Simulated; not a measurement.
# Calculated records

```
! title: BeC2 (built on the sites of a database entry of BaC2): relaxing the cell for a phonon run
! method: DFT PBE+D4, scalar-relativistic, plane waves, PAW
! program: unnamed code
! settings of one run: cutoff 420 eV, 12×12×12 k-mesh, fixed occupations
! cost: 3 runs, 12 s in all on 4 threads of Arm Neoverse V1, shared host (the runs of this entry)
! notes: The structure was built from a prototype and need not be the compound’s stable phase. The starting cell was built on a prototype and not taken from a measurement, so the phase need not exist.
! space group after relaxation (within 0.01 Å): I4/mmm
! lattice constant a: 3.659 Å
! lattice constant b: 3.659 Å
! lattice constant c: 4.640 Å
! volume per atom: 10.4 Å³
! gap on the k-mesh: 2.40 eV
CELL_PARAMETERS angstrom
-1.82931 1.82931 2.31987
1.82931 -1.82931 2.31987
1.82931 1.82931 -2.31987
ATOMIC_POSITIONS crystal
Be 0.00000 0.00000 0.00000
C 0.63445 0.63445 0.00000
C 0.36555 0.36555 0.00000
```

[Logs are printed without paths, hosts, clocks, repeated set-up lines and the standing remarks that a program may print on its own settings, such as how far it seeks lower states.]

[Hosts, paths, dates, database ids (printed as entryN), source tags and the programs' standing remarks are cut or masked in the printed files.]
